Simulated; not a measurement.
Entries from a set of simulations; values are calculated unless marked as measured.

**Stack of 1T-PtSSe under 1T-ZnBr2, shifted by a third of the diagonal in a perpendicular field**

The cell holds 6 atoms: 1 Se, 1 Pt, 1 S, 2 Br and 1 Zn. Its edges and angles: a = 3.670 Å, b = 3.670 Å, c = 26.578 Å, α = 90.0°, β = 90.0°, γ = 120.0°. Regions: layer 1: 1T-PtSSe, 3 atoms (1 Se, 1 Pt and 1 S); layer 2: 1T-ZnBr2, 3 atoms (2 Br and 1 Zn). Vacuum lies along c.

```xyz
6
Lattice="3.6697 0.0000 0.0000 -1.8348 3.1780 0.0000 0.0000 0.0000 26.5777" Properties=species:S:1:pos:R:3
Se    1.8348    1.0593    9.0000
Pt    0.0000    0.0000   10.3240
S     0.0000    2.1187   11.5134
Br    0.0000    0.0000   14.5443
Zn    0.0000    2.1187   16.0582
Br    1.8348    1.0593   17.5777
```

```
method                                     : plane-wave DFT, PBE-D3(BJ), built-in PAW (and 1 further level or step)
program                                    : unnamed code
settings of one run                        : cutoff 420 eV, 18×18×1 k-mesh, smearing width 0.02585 eV, 2 layers, stack of 1T-PtSSe under 1T-ZnBr2, shifted by a third of the diagonal, PAW set soft 2
cost                                       : 4 runs, 6.1 min in all on 4 threads of Arm Neoverse N1, shared host (the runs of this entry)
notes                                      : The program’s warnings: xc potential rough in thin density. Semilocal functionals give gaps that are too small, and excitons are not included. Spin-orbit coupling is left out, which matters for the bands of elements this heavy.
gap without field                          : 1.37 eV
ionisation energy, upper face              : 6.03 eV
electron affinity, upper face              : 4.65 eV
step between the vacuum levels             : 0.577 eV
equivalent conductor thickness, atoms held : 9.38 Å
```

The induced dipole equals that of a perfect conductor 9.38 Å thick, while the outer atoms lie 8.58 Å apart; an out-of-plane ε follows only once a thickness t is chosen, by 1 − 1/ε = 9.38 Å / t. The two faces differ: the vacuum level above lies 0.58 eV higher than the one below.

[Logs are printed without paths, hosts, clocks, repeated set-up lines and the standing remarks that a program may print on its own settings, such as how far it seeks lower states.]

[Hosts, paths, dates, database ids (printed as entryN), source tags and the programs' standing remarks are cut or masked in the printed files.]

[Maps of the electrostatic potential energy from the program leave out the sawtooth potential of an applied field or a dipole correction, so their vacuum need not be flat; planar profiles and work functions include it.]
